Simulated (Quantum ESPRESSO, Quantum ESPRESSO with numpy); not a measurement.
## Sr2TeSe (invented, alpha-NaFeO2 type): |S| of holes against n = N_ionised, fitted and tested on a withheld row

System: Sr2TeSe (invented, alpha-NaFeO2 type), 1 Se, 1 Te and 2 Sr in the cell, space group R-3m. Cell as run: a = 7.986, b = 7.986, c = 7.986 Å, angles 33.4, 33.4, 33.4°, 4 atoms. From the study “Sr2TeSe (invented, alpha-NaFeO2 type): polar coupling, polarons and model mobilities”.

Method: DFT PBE, scalar-relativistic, plane waves, GBRV ultrasoft pseudopotentials (Quantum ESPRESSO 7.5). Settings shared by all rows: cutoff 40 Ry, fixed occupations. The continuum model cannot tell whether a carrier traps itself on a few atoms, as holes do in many halides and oxides. Two models stand side by side: the polaron model dresses the carrier and counts polar modes alone, while the relaxation-time model keeps the bare mass and adds acoustic and impurity scattering, so their mobilities need not agree. Hellwarth's formula also reads low where kT is well under the phonon energy, by about 3kT/2ħω. These are closed-form models on parabolic, isotropic bands, good for trends.

Parabolic valleys; elastic rates added, polar scattering with in-scattering (Rode's ladder).

Results; the value marked ? is withheld:

```csv
n = N_ionised (cm⁻³),|S| of holes (μV/K)
1.000e15,1098
1.000e16,900
1.000e17,703
1.000e18,511
1.000e19,?
1.000e20,145
```

Fit the rows given and predict the |S| of holes at n = N_ionised = 1.000e19 cm⁻³.

**Law.** For a non-degenerate semiconductor the Seebeck coefficient moves by (k/e) ln 10 = 198 μV/K for each decade of carriers, a straight line in log10 n. Only rows with |S| over 200 μV/K (a picked bound, near the onset of degeneracy) and past any maximum of |S| are used. In symbols, S = c0 + c1 log10 n, with |S| of holes in μV/K.

**Fit.** Least squares on 4 rows: the means are 16.5 for log10 n and 803 for the value; the sums about the means are Sxx = 5 and Sxy = -979. So c1 = Sxy/Sxx = -195.8 and c0 = 803 − c1 × 16.5 = 4033.7.

```csv
n = N_ionised (cm⁻³),log10 n,computed,fit,computed − fit
1.000e15,15,1098,1096.7,1.3
1.000e16,16,900,900.9,-0.9
1.000e17,17,703,705.1,-2.1
1.000e18,18,511,509.3,1.7
```

The slope is -196 μV/K a decade, 99 % of the non-degenerate 198.

**Prediction.** At n = N_ionised = 1.000e19 cm⁻³, log10 n = 19, so the law predicts 313.5 μV/K. The computed value is 322 μV/K, 8.5 above the prediction (2.7 % of it). The row lies beyond the fitted rows, so this is an extrapolation. The miss is 5.4 times the rms residual of the fit, 1.6.

Wall times in the study that this comes from, which may hold more runs than are used here (PBE, Sr2TeSe, 4 atoms, cutoff 40 Ry), on shared hosts:

| program | run | k-mesh | dense mesh | hardware | runs | wall time |
| --- | --- | --- | --- | --- | --- | --- |
| Quantum ESPRESSO's pw.x | SCF | 6×6×6 | – | 4 MPI ranks of Arm Neoverse V1 | 2 | 35 to 44 s each |
| Quantum ESPRESSO's pw.x | cell relaxation | 6×6×6 | – | 4 MPI ranks of Arm Neoverse V1 | 1 | 6.8 min |
| Quantum ESPRESSO's pw.x | states at fixed density | 12×12×12 | 12×12×12 | 4 MPI ranks of Arm Neoverse V1 | 1 | 3.6 min |
| Quantum ESPRESSO's pw.x | bands at fixed density | – | – | 4 MPI ranks of Arm Neoverse V1 | 8 | 8.1 s to 2.4 min each |
| Quantum ESPRESSO's pw.x | relaxation of atoms | 6×6×6 | – | 4 MPI ranks of Arm Neoverse V1 | 6 | 93 s to 4 min each |
| Quantum ESPRESSO's ph.x | phonons by linear response | 6×6×6 | – | 4 MPI ranks of Arm Neoverse V1 | 1 | 23 min |
| Quantum ESPRESSO's dynmat.x | zone-centre modes, IR and Raman | 6×6×6 | – | 1 thread of Arm Neoverse V1 | 3 | 0.46 s each |

Each time is that of one step. Some steps read the files of earlier runs, which need not all be listed here.

[Launcher and loader lines and one remark on files are left out of these logs.]

[Logs are printed without paths, hosts, clocks, repeated set-up lines and the standing remarks that a program may print on its own settings, such as how far it seeks lower states.]

[Hosts, paths, dates, database ids (printed as entryN), source tags and the programs' standing remarks are cut or masked in the printed files.]
